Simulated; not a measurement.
# BePd3C (built on the sites of a database entry of CaPd3C), mode at q = (0, 0, -0.5) of 127.9i cm⁻¹, pattern of space group no. 11: energy from the parent against largest atomic shift, fitted and tested on a withheld row

System: BePd3C (built on the sites of a database entry of CaPd3C), mode at q = (0, 0, -0.5) of 127.9i cm⁻¹, pattern of space group no. 11, 2 Be, 6 Pd and 2 C in the cell. Cell as run: a = 4.016, b = 4.016, c = 8.031 Å, angles 90.0, 90.0, 90.0°, 10 atoms. From the study “BePd3C (built on the sites of a database entry of CaPd3C): a soft mode frozen in”.

Method: DFT PBEsol, scalar-relativistic, plane waves, PAW. Settings shared by all rows: cutoff 420 eV, Methfessel-Paxton occupations, smearing width 0.2 eV. Of the 6 patterns followed to their end from this parent, this one reaches the lowest energy. Another end point lies within 1 meV/atom; how such a difference moves with mesh and cutoff was not tested. Each path keeps the symmetry of its pattern, so a lower phase may lie along a pattern not tried. A phonon run warned that its eigensolver left some bands unconverged in a pass. The starting cell was built on a prototype and not taken from a measurement, so the phase need not exist.

Results; the value marked ? is withheld:

```tsv
largest atomic shift (Å)	energy from the parent (meV/atom)
0	0.00
0.04	-0.45
0.08	-1.69
0.14	-4.47
0.22	-8.70
0.32	-12.22
0.45	?
0.6	22.63
```

**Question.** What energy from the parent should the row at largest atomic shift = 0.45 Å hold? Fit a suitable law to the other rows.

**Law.** Measured from the parent, where it is zero, the energy is expanded in even powers of the amplitude, as for a mode whose two signs are alike. In symbols, E = c2 u² + c4 u⁴ + c6 u⁶, with energy from the parent in meV/atom.

**Fit.** Least squares on 6 rows gives c2 = -247.557, c4 = 1411.41 and c6 = -1525.39.

```tsv
largest atomic shift (Å)	computed	fit	computed − fit
0.04	-0.45	-0.392	-0.058
0.08	-1.69	-1.527	-0.163
0.14	-4.47	-4.321	-0.149
0.22	-8.70	-8.848	0.148
0.32	-12.22	-12.188	-0.032
0.6	22.63	22.630	0.000
```

The quadratic term is negative, so the parent is unstable along this mode; the fit's minimum lies at u = 0.325 Å, 12.2 meV/atom down.

**Prediction.** At largest atomic shift = 0.45 Å the law predicts -4.920 meV/atom. The computed value is -7.37 meV/atom, 2.450 below the prediction (49.8 % of it). The row lies between fitted rows, so this is an interpolation. The miss is 22 times the rms residual of the fit, 0.112.

So the prediction fails: the law follows the fitted rows but not this one.

Measured cost of this study's runs, whether or not they are used above (PBEsol, BePd3C, cutoff 420 eV), all on 4 threads of Arm Neoverse V1, shared host:

| run | atoms | k-mesh | q-mesh | runs | wall time |
| --- | --- | --- | --- | --- | --- |
| SCF | 5 | 6×6×6 | – | 1 | 1.3 s |
| cell relaxation | 5 | 6×6×6 | – | 1 | 3.1 s |
| cell relaxation | 5 | 10×10×10 | – | 1 | 6.5 s |
| cell relaxation | 5 | 12×12×12 | – | 1 | 6 s |
| DFPT phonons | 5 | 12×12×12 | – | 1 | 2 min |
| DFPT phonons | 5 | 12×12×12 | 4×4×4 | 1 | 61 min |
| SCF | 10 | 10×10×6 | – | 23 | 11 to 45 s each |
| cell relaxation | 10 | 10×10×6 | – | 2 | 2.8 min each |

[Logs are printed without paths, hosts, clocks, repeated set-up lines and the standing remarks that a program may print on its own settings, such as how far it seeks lower states.]

[Hosts, paths, dates, database ids (printed as entryN), source tags and the programs' standing remarks are cut or masked in the printed files.]
